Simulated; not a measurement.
# Dielectric response of CaF2 (110) films, part 3 of 7

How well do thin fluorite CaF2 (110) films screen a perpendicular field?

Plane-wave DFT, PBE, built-in PAW (the session's first sound run).

So far, distance between the outer atoms (Å): step 6 (response with the atoms held, 12 atoms, units 4) 5.92.

### 8. Relaxing in the field, 12 atoms, field -0.05 V/Å

The opposite sign, again from the field-free geometry; the difference of the two cancels what relaxes without a field.

Input file input.yaml:

```yaml
crystal:
  lattice:
    - [3.86080303, 0.0, 0.0]
    - [0.0, 5.46, 0.0]
    - [0.0, 0.0, 23.7912045379]
  atoms:
    - { symbol: Ca, position: [0.5, 0.5, 0.3843058195] }
    - { symbol: F, position: [0.0, 0.7386249793, 0.3756253776] }
    - { symbol: F, position: [0.0, 0.2613750207, 0.3756253776] }
    - { symbol: Ca, position: [0.0, 0.0, 0.4534064193] }
    - { symbol: F, position: [0.5, 0.2494236391, 0.459965685] }
    - { symbol: F, position: [0.5, 0.7505763609, 0.459965685] }
    - { symbol: Ca, position: [0.5, 0.5, 0.5465935882] }
    - { symbol: F, position: [0.0, 0.7494236523, 0.5400343062] }
    - { symbol: F, position: [0.0, 0.2505763477, 0.5400343062] }
    - { symbol: Ca, position: [0.0, 0.0, 0.6156941828] }
    - { symbol: F, position: [0.5, 0.2386249716, 0.6243746263] }
    - { symbol: F, position: [0.5, 0.7613750284, 0.6243746263] }
kpoints:
  mp_grid: { grid: [8, 6, 1] }
hamiltonian:
  xc: pbe
scf:
  occupations: { method: fixed }
  convergence: { dr2_threshold: 1.0e-10 }
efield:
  axis: 3
  dipole_correction: true
  ramp_position: 0.97
  ramp_width: 0.06
  amplitude: -0.05
relax:
  f_tol: 0.0006
  max_steps: 70
output:
  write_potential: true
  write_density: true
  volumetric_format: npy
```

Command:

```bash
$ dft run input.yaml --threads 16 --pin off --max-ram 32768MiB --backend cpu --events-out ev --progress --plain --runs-dir out
```

Numbers of over 12 decimals in the logs are rounded to 6 here.

Log:

```text
[...]
Crystal: 12 atoms, lattice volume = 501.518 Å³
Basis set: ecut = 420 eV, 9829 PW (Γ), exchange–correlation on 54×80×320 points (8 copies of the dense FFT grid, shifted against one another)
Bands: 60, of which v1, the nominal top of the filled ones, is band 48 counted from 1 (47 counted from 0)
Symmetry: 4 space group operations
k-points: 20 of 48
[...]
- { symbol: Ca, position: [0, 0, 0.453285] }
    - { symbol: F, position: [0.5, 0.249514, 0.459997] }
    - { symbol: F, position: [0.5, 0.750486, 0.459997] }
    - { symbol: Ca, position: [0.5, 0.500000, 0.546503] }
    - { symbol: F, position: [0, 0.749357, 0.540053] }
    - { symbol: F, position: [0, 0.250643, 0.540053] }
    - { symbol: Ca, position: [0, 0, 0.615562] }
    - { symbol: F, position: [0.5, 0.238658, 0.624465] }
    - { symbol: F, position: [0.5, 0.761342, 0.624465] }
[key lines of the parts left out:]
SCF converged after 4 iterations
Free energy (F): -13757.729986 eV
Fermi energy:    -3.361670 eV
Dipole field:    D = -0.015604 V/Å  (p = -0.043249 e·Å, saw-weighted, corrected)
```

The job ended after 17 s (16 threads of Arm Neoverse V1, shared host; peak memory 2.4 GiB; 4.4 min of CPU time).

No atom moved by 0.005 Å in the relaxation.

The relaxation took 5 steps and lowered the energy by 4.1e-4 eV; the largest force on the free atoms ends at 3.8e-4 eV/Å.

The dipole is -0.0432 e·Å, and the gap on the mesh 5.704 eV.

### 9. Response with the atoms relaxed, 12 atoms, units 4

This step: plane-wave DFT, PBE, built-in PAW; response to a field along the normal, atoms relaxed.

The two relaxed runs give the static response.

Numbers from this step:

- equivalent conductor thickness p/(ε₀AE): 7.425 Å

Local field over the applied field, running mean. From the potentials at -0.05 and 0.05 V/Å; running mean over 1.93 Å, taken twice. Table of local field over applied field by z:

```
z (Å)  local field over applied field
  4.5                           1.000
  5.0                           0.999
  5.5                           0.996
  6.0                           0.985
  6.5                           0.940
  7.0                           0.855
  7.5                           0.731
  8.0                           0.515
  8.5                           0.335
  9.0                           0.147
  9.5                         -0.0264
 10.0                         -0.0207
 10.5                        -0.00465
 11.0                           0.112
 11.5                           0.233
 12.0                           0.241
 12.5                           0.197
 13.0                          0.0504
 13.5                         -0.0146
 14.0                         -0.0352
 14.5                          0.0321
 15.0                           0.234
 15.5                           0.398
 16.0                           0.614
 16.5                           0.792
 17.0                           0.892
 17.5                           0.967
 18.0                           0.991
 18.5                           0.997
 19.0                           0.999
 19.5                           1.000
```

The induced dipole is that of a conductor 7.42 Å thick.

### 10. Relaxing the film, 15 atoms, units 5

This step: plane-wave DFT, PBE, built-in PAW.

System of this step: CaF2 (110), 5 units. The cell holds 15 atoms: 5 Ca and 10 F. Its edges and angles: a = 3.861 Å, b = 5.460 Å, c = 25.722 Å, α = 90.0°, β = 90.0°, γ = 90.0°. It derives from CaF2 (fluorite CaF2). Vacuum lies along c.

The next thickness, treated alike, so that differences show the interior and the faces cancel.

Input file input.yaml:

```yaml
crystal:
  lattice:
    - [3.86080303, 0.0, 0.0]
    - [0.0, 5.46, 0.0]
    - [0.0, 0.0, 25.7216060506]
  atoms:
    - { symbol: Ca, position: [0.5, 0.5, 0.3499003904] }
    - { symbol: F, position: [0.0, 0.75, 0.3499003904] }
    - { symbol: F, position: [0.0, 0.25, 0.3499003904] }
    - { symbol: Ca, position: [0.0, 0.0, 0.4249501952] }
    - { symbol: F, position: [0.5, 0.25, 0.4249501952] }
    - { symbol: F, position: [0.5, 0.75, 0.4249501952] }
    - { symbol: Ca, position: [0.5, 0.5, 0.5] }
    - { symbol: F, position: [0.0, 0.75, 0.5] }
    - { symbol: F, position: [0.0, 0.25, 0.5] }
    - { symbol: Ca, position: [0.0, 0.0, 0.5750498048] }
    - { symbol: F, position: [0.5, 0.25, 0.5750498048] }
    - { symbol: F, position: [0.5, 0.75, 0.5750498048] }
    - { symbol: Ca, position: [0.5, 0.5, 0.6500996096] }
    - { symbol: F, position: [0.0, 0.75, 0.6500996096] }
    - { symbol: F, position: [0.0, 0.25, 0.6500996096] }
kpoints:
  mp_grid: { grid: [8, 6, 1] }
hamiltonian:
  xc: pbe
scf:
  occupations: { method: fixed }
  convergence: { dr2_threshold: 1.0e-09 }
efield:
  axis: 3
  dipole_correction: true
  ramp_position: 0.97
  ramp_width: 0.06
relax:
  f_tol: 0.003
  max_steps: 100
output:
  write_potential: true
  write_density: true
  volumetric_format: npy
```

Log:

```text
[...]
Crystal: 15 atoms, lattice volume = 542.211 Å³
Basis set: ecut = 420 eV, 10639 PW (Γ), exchange–correlation on 54×80×360 points (8 copies of the dense FFT grid, shifted against one another)
Bands: 75, of which v1, the nominal top of the filled ones, is band 60 counted from 1 (59 counted from 0)
Symmetry: 4 space group operations
k-points: 20 of 48
[...]
- { symbol: F, position: [0.0, 0.750975, 0.500000] }
    - { symbol: F, position: [0.0, 0.249025, 0.500000] }
    - { symbol: Ca, position: [0.0, 3.7596265810242157e-19, 0.579326] }
    - { symbol: F, position: [0.5, 0.249938, 0.575779] }
    - { symbol: F, position: [0.5, 0.750062, 0.575779] }
    - { symbol: Ca, position: [0.5, 0.5, 0.646219] }
    - { symbol: F, position: [0.0, 0.738843, 0.652972] }
    - { symbol: F, position: [0.0, 0.261157, 0.652972] }
[key lines of the parts left out:]
SCF converged after 6 iterations
Free energy (F): -17197.481998 eV
Fermi energy:    -2.713889 eV
Dipole field:    D = -0.000000 V/Å  (p = -0.000000 e·Å, saw-weighted, corrected)
Work function:   Φ+ = 6.6784 eV   Φ− = 6.6782 eV
```

Run time: 32 s. Hardware: 16 threads; peak memory 3.2 GiB.

Step by step:

```
step  energy less that of the first step (eV)  largest force component (eV/Å)
   1                                   0.0000                          1.2024
   2                                  -0.1700                          0.5804
   3                                  -0.2962                          0.1140
   4                                  -0.3000                          0.0572
   5                                  -0.3009                          0.0076
   6                                  -0.3009                          0.0011
```

The run keeps the 4 symmetry operations that it works with, so distortions that break them were not tested.

The atoms that moved most (Å):

```
atom     dx      dy      dz  length
 Ca4  0.000   0.000  -0.110   0.110
Ca10  0.000   0.000   0.110   0.110
Ca13  0.000   0.000  -0.100   0.100
 Ca1  0.000   0.000   0.100   0.100
  F3  0.000   0.061  -0.074   0.096
  F2  0.000  -0.061  -0.074   0.096
 F15  0.000   0.061   0.074   0.096
 F14  0.000  -0.061   0.074   0.096
```

The relaxation took 6 steps and lowered the energy by 0.30 eV; the largest force on the free atoms ends at 0.0011 eV/Å.

The gap is 5.64 eV, with the valence edge 6.68 eV and the conduction edge 1.04 eV under the upper vacuum level.

### 11. Single point on the relaxed film, 15 atoms, units 5

The next thickness, treated alike, so that differences show the interior and the faces cancel.

Input file input.yaml:

```yaml
crystal:
  lattice:
    - [3.86080303, 0.0, 0.0]
    - [0.0, 5.46, 0.0]
    - [0.0, 0.0, 25.7216060506]
  atoms:
    - { symbol: Ca, position: [0.5, 0.5, 0.3537813354] }
    - { symbol: F, position: [0.0, 0.7388425069, 0.3470276578] }
    - { symbol: F, position: [0.0, 0.2611574931, 0.3470276578] }
    - { symbol: Ca, position: [0.0, 0.0, 0.4206735262] }
    - { symbol: F, position: [0.5, 0.2499381234, 0.424220953] }
    - { symbol: F, position: [0.5, 0.7500618766, 0.424220953] }
    - { symbol: Ca, position: [0.5, 0.5, 0.4999999999] }
    - { symbol: F, position: [0.0, 0.7509754344, 0.5] }
    - { symbol: F, position: [0.0, 0.2490245656, 0.5] }
    - { symbol: Ca, position: [0.0, 0.0, 0.5793264738] }
    - { symbol: F, position: [0.5, 0.2499381235, 0.5757790472] }
    - { symbol: F, position: [0.5, 0.7500618765, 0.5757790472] }
    - { symbol: Ca, position: [0.5, 0.5, 0.6462186645] }
    - { symbol: F, position: [0.0, 0.7388425068, 0.6529723421] }
    - { symbol: F, position: [0.0, 0.2611574932, 0.6529723421] }
kpoints:
  mp_grid: { grid: [8, 6, 1] }
hamiltonian:
  xc: pbe
scf:
  occupations: { method: fixed }
  convergence: { dr2_threshold: 1.0e-09 }
efield:
  axis: 3
  dipole_correction: true
  ramp_position: 0.97
  ramp_width: 0.06
output:
  eigenvalues: true
  write_potential: true
  write_density: true
  volumetric_format: npy
  elf: true
```

Log:

```text
[...]
Crystal: 15 atoms, lattice volume = 542.211 Å³
Basis set: ecut = 420 eV, 10639 PW (Γ)
Bands: 75, of which v1, the nominal top of the filled ones, is band 60 counted from 1 (59 counted from 0)
Symmetry: 4 space group operations
k-points: 20 of 48
[...]
k-point 1: bands = [... 56 lower, -3.4609, -3.3427, -2.8641, -2.8606, 3.0794, 3.1400, 4.1812, 4.7350, ... 11 higher]
  k-point 2: bands = [... 56 lower, -3.5490, -3.4345, -3.2195, -3.2159, 3.4683, 3.4958, 4.6083, 4.8328, ... 11 higher]
  k-point 19: bands = [... 56 lower, -3.5335, -3.4264, -3.3992, -3.3807, 5.0014, 5.0177, 5.0187, 5.1254, ... 11 higher]
[key lines of the parts left out:]
SCF converged after 8 iterations
Free energy (F): -17197.482789 eV
Fermi energy:    -2.713863 eV
Dipole field:    D = -0.000000 V/Å  (p = -0.000000 e·Å, saw-weighted, corrected)
Work function:   Φ+ = 6.6783 eV   Φ− = 6.6781 eV
```

Run time: 9.4 s. Hardware: 16 threads; peak memory 3.2 GiB; 2.4 min of CPU time.

The gap is 5.64 eV, with the valence edge 6.68 eV and the conduction edge 1.03 eV under the upper vacuum level.

### 12. Single point, 15 atoms, units 5, field 0.05 V/Å

input.yaml, as its differences from that of step 11:

```diff
@@ -27,3 +27,3 @@
   occupations: { method: fixed }
-  convergence: { dr2_threshold: 1.0e-09 }
+  convergence: { dr2_threshold: 1.0e-10 }
 efield:
@@ -33,4 +33,4 @@
   ramp_width: 0.06
+  amplitude: 0.05
 output:
-  eigenvalues: true
   write_potential: true
@@ -38,2 +38 @@
   volumetric_format: npy
-  elf: true
```

Log:

```text
[...]
Crystal: 15 atoms, lattice volume = 542.211 Å³
Basis set: ecut = 420 eV, 10639 PW (Γ)
Bands: 75, of which v1, the nominal top of the filled ones, is band 60 counted from 1 (59 counted from 0)
Symmetry: 4 space group operations
k-points: 20 of 48
[...]
k-point 0: bands = [... 56 lower, -3.4012, -3.1855, -2.7994, -2.6297, 2.8092, 3.1243, 3.9261, 4.5516, ... 11 higher]
  k-point 1: bands = [... 56 lower, -3.4070, -3.3425, -2.9473, -2.7774, 2.9493, 3.2641, 4.0752, 4.7215, ... 11 higher]
  k-point 2: bands = [... 56 lower, -3.5111, -3.4035, -3.3019, -3.1332, 3.3234, 3.6358, 4.4921, 4.7305, ... 11 higher]
  k-point 19: bands = [... 56 lower, -3.5478, -3.4817, -3.3717, -3.3219, 4.8995, 4.9790, 5.1049, 5.1354, ... 11 higher]
[key lines of the parts left out:]
SCF converged after 12 iterations
Free energy (F): -17197.483624 eV
Fermi energy:    -2.629692 eV
Dipole field:    D = 0.011156 V/Å  (p = 0.033428 e·Å, saw-weighted, corrected)
```

Elapsed: 10 s, on 16 threads; peak memory 3.2 GiB.

The dipole is 0.0334 e·Å, and the gap on the mesh 5.439 eV.

### 13. Single point, 15 atoms, units 5, field -0.05 V/Å

input.yaml, as its differences from that of step 12:

```diff
@@ -33,3 +33,3 @@
   ramp_width: 0.06
-  amplitude: 0.05
+  amplitude: -0.05
 output:
```

Log:

```text
[...]
Crystal: 15 atoms, lattice volume = 542.211 Å³
Basis set: ecut = 420 eV, 10639 PW (Γ)
Bands: 75, of which v1, the nominal top of the filled ones, is band 60 counted from 1 (59 counted from 0)
Symmetry: 4 space group operations
k-points: 20 of 48
[...]
k-point 0: bands = [... 56 lower, -3.4012, -3.1855, -2.7994, -2.6297, 2.8092, 3.1243, 3.9261, 4.5516, ... 11 higher]
  k-point 1: bands = [... 56 lower, -3.4070, -3.3425, -2.9473, -2.7774, 2.9493, 3.2641, 4.0752, 4.7215, ... 11 higher]
  k-point 2: bands = [... 56 lower, -3.5111, -3.4035, -3.3019, -3.1332, 3.3234, 3.6358, 4.4921, 4.7305, ... 11 higher]
  k-point 19: bands = [... 56 lower, -3.5478, -3.4817, -3.3717, -3.3219, 4.8995, 4.9790, 5.1049, 5.1354, ... 11 higher]
[key lines of the parts left out:]
SCF converged after 12 iterations
Free energy (F): -17197.483624 eV
Fermi energy:    -2.629693 eV
Dipole field:    D = -0.011156 V/Å  (p = -0.033428 e·Å, saw-weighted, corrected)
```

The job ended after 10 s (16 threads; peak memory 3.2 GiB).

The dipole is -0.0334 e·Å, and the gap on the mesh 5.439 eV.

### 14. Response with the atoms held, 15 atoms, units 5

This step: plane-wave DFT, PBE, built-in PAW; response to a field along the normal, atoms held.

Local field over the applied field, running mean. From the potentials at -0.05 and 0.05 V/Å; running mean over 1.93 Å, taken twice. Table of local field over applied field by z:

```
z (Å)  local field over applied field
  4.5                           1.000
  5.0                           0.998
  5.5                           0.995
  6.0                           0.985
  6.5                           0.957
  7.0                           0.898
  7.5                           0.801
  8.0                           0.679
  8.5                           0.561
  9.0                           0.474
  9.5                           0.430
 10.0                           0.419
 10.5                           0.425
 11.0                           0.434
 11.5                           0.442
 12.0                           0.444
 12.5                           0.443
 13.0                           0.443
 13.5                           0.443
 14.0                           0.443
 14.5                           0.438
 15.0                           0.429
 15.5                           0.421
 16.0                           0.422
 16.5                           0.449
 17.0                           0.518
 17.5                           0.624
 18.0                           0.749
 18.5                           0.859
 19.0                           0.936
 19.5                           0.976
 20.0                           0.992
 20.5                           0.997
 21.0                           0.999
 21.5                           1.000
```

The induced dipole is that of a conductor 5.74 Å thick.

### 15. Relaxation, 18 atoms, units 6

This step: plane-wave DFT, PBE, built-in PAW.

System of this step: CaF2 (110), 6 units. The cell holds 18 atoms: 6 Ca and 12 F. Cell: a = 3.861 Å, b = 5.460 Å, c = 27.652 Å, α = 90.0°, β = 90.0°, γ = 90.0°. It derives from CaF2 (fluorite CaF2). Vacuum lies along c.

The next thickness, treated alike, so that differences show the interior and the faces cancel.

Input file input.yaml:

```yaml
crystal:
  lattice:
    - [3.86080303, 0.0, 0.0]
    - [0.0, 5.46, 0.0]
    - [0.0, 0.0, 27.6520075632]
  atoms:
    - { symbol: Ca, position: [0.5, 0.5, 0.3254736561] }
    - { symbol: F, position: [0.0, 0.75, 0.3254736561] }
    - { symbol: F, position: [0.0, 0.25, 0.3254736561] }
    - { symbol: Ca, position: [0.0, 0.0, 0.3952841937] }
    - { symbol: F, position: [0.5, 0.25, 0.3952841937] }
    - { symbol: F, position: [0.5, 0.75, 0.3952841937] }
    - { symbol: Ca, position: [0.5, 0.5, 0.4650947312] }
    - { symbol: F, position: [0.0, 0.75, 0.4650947312] }
    - { symbol: F, position: [0.0, 0.25, 0.4650947312] }
    - { symbol: Ca, position: [0.0, 0.0, 0.5349052688] }
    - { symbol: F, position: [0.5, 0.25, 0.5349052688] }
    - { symbol: F, position: [0.5, 0.75, 0.5349052688] }
    - { symbol: Ca, position: [0.5, 0.5, 0.6047158063] }
    - { symbol: F, position: [0.0, 0.75, 0.6047158063] }
    - { symbol: F, position: [0.0, 0.25, 0.6047158063] }
    - { symbol: Ca, position: [0.0, 0.0, 0.6745263439] }
    - { symbol: F, position: [0.5, 0.25, 0.6745263439] }
    - { symbol: F, position: [0.5, 0.75, 0.6745263439] }
kpoints:
  mp_grid: { grid: [8, 6, 1] }
hamiltonian:
  xc: pbe
scf:
  occupations: { method: fixed }
  convergence: { dr2_threshold: 1.0e-09 }
efield:
  axis: 3
  dipole_correction: true
  ramp_position: 0.97
  ramp_width: 0.06
relax:
  f_tol: 0.003
  max_steps: 100
output:
  write_potential: true
  write_density: true
  volumetric_format: npy
```

Log:

```text
[...]
Crystal: 18 atoms, lattice volume = 582.904 Å³
Basis set: ecut = 420 eV, 11391 PW (Γ), exchange–correlation on 54×80×384 points (8 copies of the dense FFT grid, shifted against one another)
Bands: 90, of which v1, the nominal top of the filled ones, is band 72 counted from 1 (71 counted from 0)
Symmetry: 4 space group operations
k-points: 20 of 48
[...]
- { symbol: F, position: [0.5, 0.250846, 0.536007] }
    - { symbol: F, position: [0.5, 0.749154, 0.536007] }
    - { symbol: Ca, position: [0.5, 0.5, 0.610100] }
    - { symbol: F, position: [0, 0.749894, 0.605786] }
    - { symbol: F, position: [0, 0.250106, 0.605786] }
    - { symbol: Ca, position: [0, 0, 0.671159] }
    - { symbol: F, position: [0.5, 0.238737, 0.677929] }
    - { symbol: F, position: [0.5, 0.761263, 0.677929] }
[key lines of the parts left out:]
SCF converged after 8 iterations
Free energy (F): -20637.312338 eV
Fermi energy:    -2.294401 eV
Dipole field:    D = 0.000000 V/Å  (p = 0.000000 e·Å, saw-weighted, corrected)
Work function:   Φ+ = 6.7391 eV   Φ− = 6.7393 eV
```

Elapsed: 46 s, on 16 threads; peak memory 4 GiB.

The steps of the relaxation:

```
step  energy less that of the first step (eV)  largest force component (eV/Å)
   1                                   0.0000                          1.2026
   2                                  -0.1799                          0.5449
   3                                  -0.3176                          0.1487
   4                                  -0.3251                          0.0782
   5                                  -0.3277                          0.0705
   6                                  -0.3284                          0.0029
```

Forces are held to the 4 operations that the run works with; a distortion that breaks them can't arise in this run.

The atoms that moved most (Å):

```
atom     dx      dy      dz  length
Ca13  0.000   0.000   0.149   0.149
 Ca4  0.000   0.000  -0.149   0.149
  F2  0.000  -0.061  -0.094   0.112
  F3  0.000   0.061  -0.094   0.112
 F18  0.000   0.061   0.094   0.112
 F17  0.000  -0.061   0.094   0.112
 Ca1  0.000   0.000   0.093   0.093
Ca16  0.000   0.000  -0.093   0.093
```

The relaxation took 6 steps and lowered the energy by 0.33 eV; the largest force on the free atoms ends at 0.0029 eV/Å.

The gap is 5.71 eV, with the valence edge 6.74 eV and the conduction edge 1.03 eV under the upper vacuum level.

(Continued in part 4 of 7.)

[Logs are printed without paths, hosts, clocks, repeated set-up lines and the standing remarks that a program may print on its own settings, such as how far it seeks lower states.]

[Hosts, paths, dates, database ids (printed as entryN), source tags and the programs' standing remarks are cut or masked in the printed files.]

[Maps of the electrostatic potential energy from the program leave out the sawtooth potential of an applied field or a dipole correction, so their vacuum need not be flat; planar profiles and work functions include it.]
